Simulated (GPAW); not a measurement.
**As K-edge XANES of zinc-blende (GaAs)₁₋ₓ(InAs)ₓ at x = 0.25**

What does the As K edge look like in zinc-blende (GaAs)₁₋ₓ(InAs)ₓ at x = 0.25?

Calculated with GPAW 26.7.0; X-ray absorption from dipole matrix elements to empty bands, plane-wave PAW LDA.

Report form: the programs' logs are mostly left out.

## (1) Set-up

The cell holds 16 atoms: 6 Ga, 8 As and 2 In. Its edges and angles: a = 8.138 Å, b = 8.138 Å, c = 8.138 Å, α = 60.0°, β = 60.0°, γ = 60.0°. 16-atom zinc-blende cell, 2 of 8 Ga sites taken by In at random, lattice constants typed for the ends and interpolated (Vegard).

## (2) Relaxation

The cell was built by hand, so its atoms are relaxed first: near-edge features follow bond lengths closely.

File relax.py:

```python
import numpy as np
from ase import Atoms
from ase.parallel import parprint, paropen
from gpaw import GPAW, PW, FermiDirac, Mixer, MixerDif, setup_paths
from ase.optimize import BFGS

atoms = Atoms('GaAsGaAsGaAsGaAsGaAsGaAsInAsInAs',
    cell=[[0, 5.75425, 5.75425],
     [5.75425, 0, 5.75425],
     [5.75425, 5.75425, 0]],
    scaled_positions=[[0.998189, 0.996489, 0.000143],
     [0.125014, 0.125223, 0.122713],
     [0.999104, 0.001672, 0.503199],
     [0.12602, 0.125055, 0.626409],
     [0.999564, 0.501821, 0.000944],
     [0.124923, 0.628137, 0.126649],
     [0.99695, 0.504959, 0.501166],
     [0.12361, 0.625401, 0.626199],
     [0.499762, 0.999099, 0.99824],
     [0.62691, 0.12808, 0.12594],
     [0.498508, 0.9985, 0.499802],
     [0.622462, 0.122394, 0.625288],
     [0.501183, 0.500486, 0.999833],
     [0.621675, 0.624159, 0.123502],
     [0.49939, 0.500714, 0.498866],
     [0.623391, 0.624071, 0.623731]],
    pbc=True)
atoms.calc = GPAW(legacy_gpaw=True, mode=PW(400, force_complex_dtype=True), xc='LDA', setups={},
    kpts={'size': (3, 3, 3), 'gamma': True}, occupations=FermiDirac(0.08),
    charge=0, mixer=Mixer(0.1, 5, 50), maxiter=150,
    convergence={'density': 0.0001, 'eigenstates': 1e-6}, txt='relax.txt')
steps = []
opt = BFGS(atoms, logfile='-')
opt.attach(lambda: steps.append([atoms.get_potential_energy(), float(np.linalg.norm(atoms.get_forces(), axis=1).max())]))
done = opt.run(fmax=0.05, steps=30)
out = dict(done=bool(done), steps=steps, frac=atoms.get_scaled_positions().tolist())
import json
with paropen('out.json', 'w') as f:
    json.dump(out, f)
```

Command:

```console
$ OMP_NUM_THREADS=1 mpirun -n 4 gpaw python relax.py
```

The job ended after 2.1 min (4 MPI ranks of Intel Xeon Platinum 8488C (Sapphire Rapids), shared host; peak memory 0.33 GiB; 8.2 min of CPU time).

In 5 steps the energy fell by 462 meV (energies extrapolated to zero smearing) and the largest force to 0.038 eV/Å. Atom 14 (As; the text counts from 1, the script from 0) is among those that moved most, by 0.14 Å.

## (3) Ground state of the crystal

The ground state comes first: it tells whether the system has a gap, which decides how the excited electron is treated.

File scf.py:

```python
import numpy as np
from ase import Atoms
from ase.parallel import parprint, paropen
from gpaw import GPAW, PW, FermiDirac, Mixer, MixerDif, setup_paths
from gpaw.test import gen
setup_paths.insert(0, '.')
gen('As', name='nch1s', xcname='LDA', corehole=(1, 0, 0), write_xml=True)
from gpaw.mpi import world
world.barrier()

atoms = Atoms('GaAsGaAsGaAsGaAsGaAsGaAsInAsInAs',
    cell=[[0, 5.75425, 5.75425],
     [5.75425, 0, 5.75425],
     [5.75425, 5.75425, 0]],
    scaled_positions=[[0.9994346, 0.9998611, 0.0001379],
     [0.1240397, 0.1252676, 0.12528],
     [0.9991083, 0.0017657, 0.5002562],
     [0.1239641, 0.1269104, 0.6252491],
     [0.9997247, 0.500296, 0.0014292],
     [0.1111747, 0.6294637, 0.131015],
     [0.9987033, 0.502042, 0.501452],
     [0.1102848, 0.6311583, 0.6309476],
     [0.4991931, 0.000941, 0.9997666],
     [0.6288893, 0.1116841, 0.1293035],
     [0.4989801, 0.9994137, 0.499675],
     [0.6286984, 0.1104974, 0.6293085],
     [0.4992222, 0.4998503, 0.9995746],
     [0.6339692, 0.6350057, 0.1148992],
     [0.4982196, 0.4982273, 0.4997893],
     [0.6330286, 0.6338568, 0.6146109]],
    pbc=True)
atoms.calc = calc = GPAW(legacy_gpaw=True, mode=PW(400, force_complex_dtype=True), xc='LDA', setups={5: 'nch1s'},
    kpts={'size': (3, 3, 3), 'gamma': True}, occupations=FermiDirac(0.05),
    charge=0, mixer=Mixer(0.1, 5, 50), maxiter=150,
    convergence={'density': 0.0001, 'eigenstates': 1e-6}, txt='scf.txt')
energy = atoms.get_potential_energy() + calc.get_reference_energy()
ef = calc.get_fermi_level()
out = dict(energy=energy, fermi=ef, forces=atoms.get_forces().tolist())
parprint(f'all-electron energy {energy:.4f} eV, Fermi level {ef:.4f} eV')
ev = np.array([[calc.get_eigenvalues(k, s) for k in range(len(calc.get_ibz_k_points()))] for s in range(calc.get_number_of_spins())])
out['homo'], out['lumo'], out['counts'] = ev[ev < ef].max(), ev[ev > ef].min(), sorted(set((ev < ef).sum((0, 2)).tolist()))
out['filled'] = (ev[:, 0] < ef).sum(1).tolist()
import json
with paropen('out.json', 'w') as f:
    json.dump(out, f)
```

Command:

```console
$ OMP_NUM_THREADS=1 mpirun -n 4 gpaw python scf.py
```

Run time: 38 s. Hardware: 4 MPI ranks; peak memory 0.33 GiB; 2.5 min of CPU time.

The mesh shows no gap, so the system is treated as a metal and the core electron is put at the Fermi level (neutral cell).

## (4) Reference energy of the cell

The photon energy needs a difference of total energies, so the cell and mesh of the coming hole run are first run without a hole.

scf.py: that of step 3 with these lines changed.

```diff
@@ -32,3 +32,3 @@
 atoms.calc = calc = GPAW(legacy_gpaw=True, mode=PW(400, force_complex_dtype=True), xc='LDA', setups={5: 'nch1s'},
-    kpts={'size': (3, 3, 3), 'gamma': True}, occupations=FermiDirac(0.05),
+    kpts={'size': (3, 3, 3), 'gamma': True}, occupations=FermiDirac(0.1),
     charge=0, mixer=Mixer(0.1, 5, 50), maxiter=150,
```

Run time: 38 s. Hardware: 4 MPI ranks; peak memory 0.33 GiB; 2.5 min of CPU time.

Reference energy: -1127951.615 eV with the cores included.

## (5) Spectrum with XCH, As atom 6

The holes are 8.1 Å apart. In GPAW the data set carries the hole's charge, so charge=0 means a charged cell and charge=-1 a neutral one. The excited electron is kept in the cell, where it fills the lowest empty states and screens the hole. After the field has converged, empty bands are computed with the density fixed and the dipole matrix elements are summed.

The absorber has 3 Ga at 2.46 Å and 1 In at 2.58 Å (distorted tetrahedral).

File xas.py:

```python
import numpy as np
from ase import Atoms
from ase.parallel import parprint, paropen
from gpaw import GPAW, PW, FermiDirac, Mixer, MixerDif, setup_paths
from gpaw.test import gen
setup_paths.insert(0, '.')
gen('As', name='fch1s', xcname='LDA', corehole=(1, 0, 1), write_xml=True)
from gpaw.mpi import world
world.barrier()

atoms = Atoms('GaAsGaAsGaAsGaAsGaAsGaAsInAsInAs',
    cell=[[0, 5.75425, 5.75425],
     [5.75425, 0, 5.75425],
     [5.75425, 5.75425, 0]],
    scaled_positions=[[0.9994346, 0.9998611, 0.0001379],
     [0.1240397, 0.1252676, 0.12528],
     [0.9991083, 0.0017657, 0.5002562],
     [0.1239641, 0.1269104, 0.6252491],
     [0.9997247, 0.500296, 0.0014292],
     [0.1111747, 0.6294637, 0.131015],
     [0.9987033, 0.502042, 0.501452],
     [0.1102848, 0.6311583, 0.6309476],
     [0.4991931, 0.000941, 0.9997666],
     [0.6288893, 0.1116841, 0.1293035],
     [0.4989801, 0.9994137, 0.499675],
     [0.6286984, 0.1104974, 0.6293085],
     [0.4992222, 0.4998503, 0.9995746],
     [0.6339692, 0.6350057, 0.1148992],
     [0.4982196, 0.4982273, 0.4997893],
     [0.6330286, 0.6338568, 0.6146109]],
    pbc=True)
atoms.calc = calc = GPAW(legacy_gpaw=True, mode=PW(400, force_complex_dtype=True), xc='LDA', setups={5: 'fch1s'},
    kpts={'size': (3, 3, 3), 'gamma': True}, occupations=FermiDirac(0.1),
    charge=-1, mixer=Mixer(0.1, 5, 50), maxiter=150,
    convergence={'density': 0.0001, 'eigenstates': 1e-6}, txt='scf.txt')
energy = atoms.get_potential_energy() + calc.get_reference_energy()
ef = calc.get_fermi_level()
out = dict(energy=energy, fermi=ef, forces=atoms.get_forces().tolist())
parprint(f'all-electron energy {energy:.4f} eV, Fermi level {ef:.4f} eV')
ev = np.array([[calc.get_eigenvalues(k, s) for k in range(len(calc.get_ibz_k_points()))] for s in range(calc.get_number_of_spins())])
out['homo'], out['lumo'], out['counts'] = ev[ev < ef].max(), ev[ev > ef].min(), sorted(set((ev < ef).sum((0, 2)).tolist()))
out['filled'] = (ev[:, 0] < ef).sum(1).tolist()

from ase.units import Ha
from gpaw.xas import dipole_matrix_elements
nb = int(calc.get_number_of_electrons() / 2) + 195
top, nb = nb, nb + 8 + nb // 12
nscf = calc.fixed_density(kpts={'size': (4, 4, 4), 'gamma': True}, nbands=nb,
    convergence={'bands': top, 'eigenstates': 5e-3}, maxiter=60, txt='nscf.txt')
cell = atoms.cell.array
ops = [cell.T @ U.T @ np.linalg.inv(cell.T) for U in nscf.wfs.kd.symmetry.op_scc]
E = np.arange(-6, 30, 0.1)
fwhm = np.interp(E, [4, 25], [2.14, 3.5])
Y, X, zero, highest = 0, 0, 1e9, 1e9
for spin in range(nscf.get_number_of_spins()):
    wfs = nscf.wfs
    mine = wfs.bd.get_slice()  # this rank's bands
    A = dipole_matrix_elements(wfs.setups[5])
    eps = np.zeros((wfs.kd.nibzkpts, nb))
    d = np.zeros((3, A.shape[1], wfs.kd.nibzkpts, nb), complex)
    for kpt in wfs.kpt_u:
        if kpt.s == spin and 5 in kpt.P_ani:
            eps[kpt.k, mine] = kpt.eps_n * Ha
            d[:, :, kpt.k, mine] = (kpt.weight * wfs.nspins / 2) ** 0.5 * np.inner(A, kpt.P_ani[5])
    world.sum(eps)
    world.sum(d)
    T = np.einsum('amkn,bmkn->abkn', d, d.conj()).real
    T = sum(np.einsum('ai,ijkn,bj->abkn', R, T, R) for R in ops) / len(ops)
    empty = eps > ef
    zero, highest = min(zero, eps[empty].min()), min(highest, eps[:, top - 1].min())
    lines = [(eps, T, empty)] if spin == 0 else lines + [(eps, T, empty)]
for eps, T, empty in lines:
    f = np.einsum('aakn->akn', T).reshape(3, -1)
    x = eps.ravel() - zero
    w = np.interp(x, E, fwhm) / 2.35482
    g = np.exp(-0.5 * ((E[:, None] - x) / w) ** 2) / (w * (2 * np.pi) ** 0.5)
    Y = Y + (f * empty.ravel()) @ g.T
    X = X + (f * ~empty.ravel()) @ g.T
out.update(E=E.round(2).tolist(), xas=Y.tolist(), xes=X.tolist(), zero=zero, valid=highest - zero, nk=len(eps), nb=nb)
for i in range(0, len(E), 10):
    parprint(f'{E[i]:7.2f}', *(f'{v:10.3e}' for v in Y[:, i]))
import json
with paropen('out.json', 'w') as f:
    json.dump(out, f)
```

Command:

```console
$ OMP_NUM_THREADS=1 mpirun -n 4 gpaw python xas.py
```

Elapsed: 4.7 min, on 4 MPI ranks; peak memory 0.78 GiB.

The As K spectrum, As atom 6, excited-electron core hole (neutral cell) (energy from the lowest empty level; intensity scaled to a mean of 1 over the first 20 eV):

| E (eV) | intensity |
| --- | --- |
| -2.0 | 0.02 |
| -1.5 | 0.07 |
| -1.0 | 0.20 |
| -0.5 | 0.43 |
| 0.0 | 0.73 |
| 0.5 | 1.01 |
| 1.0 | 1.18 |
| 1.5 | 1.24 |
| 2.0 | 1.27 |
| 2.5 | 1.35 |
| 3.0 | 1.46 |
| 3.5 | 1.50 |
| 4.0 | 1.44 |
| 4.5 | 1.34 |
| 5.0 | 1.28 |
| 5.5 | 1.29 |
| 6.0 | 1.31 |
| 6.5 | 1.29 |
| 7.0 | 1.24 |
| 7.5 | 1.17 |
| 8.0 | 1.09 |
| 8.5 | 0.98 |
| 9.0 | 0.87 |
| 9.5 | 0.79 |
| 10.0 | 0.75 |
| 10.5 | 0.75 |
| 11.0 | 0.77 |
| 11.5 | 0.80 |
| 12.0 | 0.81 |
| 12.5 | 0.80 |
| 13.0 | 0.78 |
| 13.5 | 0.76 |
| 14.0 | 0.75 |
| 14.5 | 0.75 |
| 15.0 | 0.76 |
| 15.5 | 0.80 |
| 16.0 | 0.83 |
| 16.5 | 0.86 |
| 17.0 | 0.86 |
| 17.5 | 0.84 |
| 18.0 | 0.82 |
| 18.5 | 0.82 |
| 19.0 | 0.83 |
| 19.5 | 0.85 |
| 20.0 | 0.87 |
| 20.5 | 0.88 |
| 21.0 | 0.89 |
| 21.5 | 0.89 |
| 22.0 | 0.90 |
| 22.5 | 0.92 |
| 23.0 | 0.94 |
| 23.5 | 0.96 |
| 24.0 | 0.96 |
| 24.5 | 0.94 |
| 25.0 | 0.90 |
| 25.5 | 0.84 |
| 26.0 | 0.77 |
| 26.5 | 0.70 |
| 27.0 | 0.64 |

Main maxima below 26 eV (height): 3.4 eV (1.50), 6.0 eV (1.31), 12.0 eV (0.81), 16.8 eV (0.86) and 23.8 eV (0.96). A K edge sees empty p states on the absorber.

The energy difference (zero at 11881 eV) isn't read as a photon energy: for so heavy an absorber the terms left out (the hole's spin, the functional's error) amount to tens of eV or more.

## (6) Cell without a hole, the energy reference

The absorbing element, whose data set is made anew, changes for the next run, so it gets a reference energy of its own.

scf.py: that of step 4 with these lines changed.

```diff
@@ -6,3 +6,3 @@
 setup_paths.insert(0, '.')
-gen('As', name='nch1s', xcname='LDA', corehole=(1, 0, 0), write_xml=True)
+gen('Ga', name='nch1s', xcname='LDA', corehole=(1, 0, 0), write_xml=True)
 from gpaw.mpi import world
@@ -31,3 +31,3 @@
     pbc=True)
-atoms.calc = calc = GPAW(legacy_gpaw=True, mode=PW(400, force_complex_dtype=True), xc='LDA', setups={5: 'nch1s'},
+atoms.calc = calc = GPAW(legacy_gpaw=True, mode=PW(400, force_complex_dtype=True), xc='LDA', setups={4: 'nch1s'},
     kpts={'size': (3, 3, 3), 'gamma': True}, occupations=FermiDirac(0.1),
```

Command:

```console
$ OMP_NUM_THREADS=1 mpirun -n 4 gpaw python scf.py
```

Run time: 41 s. Hardware: 4 MPI ranks; peak memory 0.34 GiB; 2.7 min of CPU time.

Reference energy: -1127951.615 eV with the cores included.

## (7) Spectrum with XCH, Ga atom 5

The holes are 8.1 Å apart. The excited electron is kept in the cell, where it fills the lowest empty states and screens the hole. After the field has converged, empty bands are computed with the density fixed and the dipole matrix elements are summed.

The absorber has 1 As at 2.43 Å, 2 As at 2.46 Å and 1 As at 2.49 Å (tetrahedral).

xas.py: that of step 5 with these lines changed.

```diff
@@ -6,3 +6,3 @@
 setup_paths.insert(0, '.')
-gen('As', name='fch1s', xcname='LDA', corehole=(1, 0, 1), write_xml=True)
+gen('Ga', name='fch1s', xcname='LDA', corehole=(1, 0, 1), write_xml=True)
 from gpaw.mpi import world
@@ -31,3 +31,3 @@
     pbc=True)
-atoms.calc = calc = GPAW(legacy_gpaw=True, mode=PW(400, force_complex_dtype=True), xc='LDA', setups={5: 'fch1s'},
+atoms.calc = calc = GPAW(legacy_gpaw=True, mode=PW(400, force_complex_dtype=True), xc='LDA', setups={4: 'fch1s'},
     kpts={'size': (3, 3, 3), 'gamma': True}, occupations=FermiDirac(0.1),
@@ -52,3 +52,3 @@
 E = np.arange(-6, 30, 0.1)
-fwhm = np.interp(E, [4, 25], [2.14, 3.5])
+fwhm = np.interp(E, [4, 25], [1.82, 3.5])
 Y, X, zero, highest = 0, 0, 1e9, 1e9
@@ -57,3 +57,3 @@
     mine = wfs.bd.get_slice()  # this rank's bands
-    A = dipole_matrix_elements(wfs.setups[5])
+    A = dipole_matrix_elements(wfs.setups[4])
     eps = np.zeros((wfs.kd.nibzkpts, nb))
@@ -61,5 +61,5 @@
     for kpt in wfs.kpt_u:
-        if kpt.s == spin and 5 in kpt.P_ani:
+        if kpt.s == spin and 4 in kpt.P_ani:
             eps[kpt.k, mine] = kpt.eps_n * Ha
-            d[:, :, kpt.k, mine] = (kpt.weight * wfs.nspins / 2) ** 0.5 * np.inner(A, kpt.P_ani[5])
+            d[:, :, kpt.k, mine] = (kpt.weight * wfs.nspins / 2) ** 0.5 * np.inner(A, kpt.P_ani[4])
     world.sum(eps)
```

Command:

```console
$ OMP_NUM_THREADS=1 mpirun -n 4 gpaw python xas.py
```

Run time: 4.5 min. Hardware: 4 MPI ranks; peak memory 0.78 GiB; 18 min of CPU time.

The Ga K spectrum, Ga atom 5, excited-electron core hole (neutral cell) (energy from the lowest empty level; intensity scaled to a mean of 1 over the first 20 eV):

| E (eV) | isotropic | ε ∥ x | ε ∥ z |
| --- | --- | --- | --- |
| -2.0 | 0.00 | 0.00 | 0.00 |
| -1.4 | 0.02 | 0.02 | 0.03 |
| -0.8 | 0.12 | 0.11 | 0.14 |
| -0.2 | 0.35 | 0.32 | 0.40 |
| 0.4 | 0.69 | 0.66 | 0.76 |
| 1.0 | 1.02 | 0.99 | 1.09 |
| 1.6 | 1.25 | 1.24 | 1.29 |
| 2.2 | 1.47 | 1.47 | 1.48 |
| 2.8 | 1.74 | 1.75 | 1.74 |
| 3.4 | 1.85 | 1.87 | 1.82 |
| 4.0 | 1.64 | 1.67 | 1.59 |
| 4.6 | 1.32 | 1.34 | 1.27 |
| 5.2 | 1.11 | 1.12 | 1.07 |
| 5.8 | 1.03 | 1.04 | 1.01 |
| 6.4 | 0.99 | 1.00 | 0.97 |
| 7.0 | 0.93 | 0.94 | 0.91 |
| 7.6 | 0.90 | 0.91 | 0.88 |
| 8.2 | 0.92 | 0.93 | 0.91 |
| 8.8 | 1.00 | 1.01 | 0.99 |
| 9.4 | 1.11 | 1.11 | 1.10 |
| 10.0 | 1.22 | 1.22 | 1.21 |
| 10.6 | 1.27 | 1.26 | 1.27 |
| 11.2 | 1.21 | 1.21 | 1.23 |
| 11.8 | 1.08 | 1.07 | 1.09 |
| 12.4 | 0.91 | 0.91 | 0.92 |
| 13.0 | 0.76 | 0.76 | 0.77 |
| 13.6 | 0.66 | 0.66 | 0.67 |
| 14.2 | 0.61 | 0.61 | 0.61 |
| 14.8 | 0.61 | 0.61 | 0.60 |
| 15.4 | 0.65 | 0.66 | 0.64 |
| 16.0 | 0.71 | 0.72 | 0.69 |
| 16.6 | 0.75 | 0.76 | 0.72 |
| 17.2 | 0.74 | 0.75 | 0.73 |
| 17.8 | 0.72 | 0.72 | 0.71 |
| 18.4 | 0.70 | 0.70 | 0.70 |
| 19.0 | 0.71 | 0.71 | 0.70 |
| 19.6 | 0.72 | 0.73 | 0.72 |
| 20.2 | 0.74 | 0.74 | 0.74 |
| 20.8 | 0.75 | 0.75 | 0.76 |
| 21.4 | 0.75 | 0.74 | 0.77 |
| 22.0 | 0.75 | 0.74 | 0.78 |
| 22.6 | 0.76 | 0.74 | 0.79 |
| 23.2 | 0.76 | 0.75 | 0.80 |
| 23.8 | 0.77 | 0.76 | 0.80 |
| 24.4 | 0.78 | 0.77 | 0.81 |
| 25.0 | 0.79 | 0.78 | 0.81 |
| 25.6 | 0.79 | 0.79 | 0.81 |
| 26.2 | 0.80 | 0.80 | 0.81 |
| 26.8 | 0.80 | 0.80 | 0.81 |
| 27.4 | 0.81 | 0.82 | 0.81 |

Main maxima below 26 eV (height): 3.4 eV (1.85), 10.6 eV (1.27) and 16.8 eV (0.75). 

The energy difference (zero at 10381 eV) isn't read as a photon energy: for so heavy an absorber the terms left out (the hole's spin, the functional's error) amount to tens of eV or more.

## (8) Results

```json
{
  "absorber and edge": "As K, atom 6 of the ground-state input (counted from 1)",
  "surroundings": "3 Ga at 2.46 Å and 1 In at 2.58 Å (distorted tetrahedral)",
  "highest intensity below 24 eV": "3.4 eV above the zero, height 1.50"
}
```

In words: The As K edge of atom 6, with 3 Ga at 2.46 Å and 1 In at 2.58 Å (distorted tetrahedral), has its highest intensity of the first 24 eV at 3.4 eV above the zero, 1.5 times the mean level of the first 20 eV (Gaussian full width 2.14 eV up to 4 eV, rising linearly to 3.5 eV at 25 eV). The script folds with a Gaussian, whereas the core hole's own line is a Lorentzian, so the onset is too steep and the first peak too high. The cell shows no gap over 0.35 eV; the host's own band filling, the defect's levels or the functional may be the cause.

[Logs are printed without paths, hosts, clocks, repeated set-up lines and the standing remarks that a program may print on its own settings, such as how far it seeks lower states.]

[Hosts, paths, dates, database ids (printed as entryN), source tags and the programs' standing remarks are cut or masked in the printed files.]

[Lists of maxima count a maximum above −3 eV only where it reaches 4 % of the highest in the window and stands out from its surroundings by 2 % of it (1.5 % where it reaches 55 %); shoulders and weaker maxima are passed over, and of the rest the first, up to two pre-edge ones and the few strongest are named.]
